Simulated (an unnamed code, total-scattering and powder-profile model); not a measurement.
## Zn₃InN: what the settings do to G(r)

Space group Pm-3m (no. 221), a = 4.2216 Å.

| site | atom | x | y | z |
| --- | --- | --- | --- | --- |
| 1a | In | 0 | 0 | 0 |
| 3c | Zn | 0 | 1/2 | 1/2 |
| 1b | N | 1/2 | 1/2 | 1/2 |

The structure is made up (other elements in a known structure type) and was relaxed with DFT (PBEsol) in that symmetry; it need not be stable.

G(r) = 4πr[ρ(r) − ρ₀] is calculated in real space: each pair gives a Gaussian of variance (Ui + Uj)(1 − δ₂/r² + Qbroad²r²) and weight bi bj/⟨b⟩², damped by exp(−(Qdamp r)²/2) and cut at Qmax. Base settings: neutron weights (absorption by In left out), Uiso In 0.0064, Zn 0.0062, N 0.0094 Å², Qmax 35 Å⁻¹, Qdamp 0.006 Å⁻¹, Qbroad 0.017 Å⁻¹, δ₂ 1 Å², r up to 12.0 Å.

Maxima of clear prominence from the shortest distance on (24 at most), r in Å (G in Å⁻²): 2.11 (4.1), 2.98 (6.6), 3.65 (-0.2), 4.22 (1.7), 4.72 (5.5), 5.17 (5.7), 5.97 (2.3), 6.33 (3.6), 6.67 (2.5), 7.89 (6.8), 8.73 (3.8), 9.51 (3.7), 10.38 (1.1), 10.76 (7.5), 11.44 (5.0).

Change: Uiso to In 0.0128, Zn 0.0124, N 0.0188.

Maxima: 2.11 (2.4), 2.98 (3.9), 3.65 (-1.0), 4.23 (0.3), 4.72 (2.9), 5.15 (3.0), 6.33 (1.9), 7.86 (3.9), 8.84 (3.0), 9.55 (2.9), 10.74 (4.6), 11.45 (2.7). Against the base, the maximum nearest 2.11 Å goes from 4.1 to 2.4 Å⁻² (shells may merge or split there), the r.m.s. of G beyond 8.4 Å goes from 3.59 to 2.51 and the largest change of G is -3.1 Å⁻², at 7.9 Å. Widths go as √(Ui + Uj), so peaks sink and close shells merge.

Change: Uiso to In 0.0256, Zn 0.0248, N 0.0376.

Maxima: 2.10 (1.2), 2.98 (2.1), 5.03 (2.0), 6.46 (1.5), 7.83 (1.9), 8.87 (1.9), 9.54 (1.7), 10.71 (2.7), 11.45 (0.5). Against the base, the maximum nearest 2.11 Å goes from 4.1 to 1.2 Å⁻² (shells may merge or split there), the r.m.s. of G beyond 8.4 Å goes from 3.59 to 1.54 and the largest change of G is -5.1 Å⁻², at 7.9 Å. Widths go as √(Ui + Uj), so peaks sink and close shells merge.

Measured cost of a run of the study that this comes from (unnamed code, cell relaxation, PBEsol, Zn3InN, 5 atoms, k-mesh 6×6×6, cutoff 420 eV): 3.4 s on 4 threads of AMD EPYC 9R14 (Zen 4), shared host.

[A formula made up here can match a known compound.]
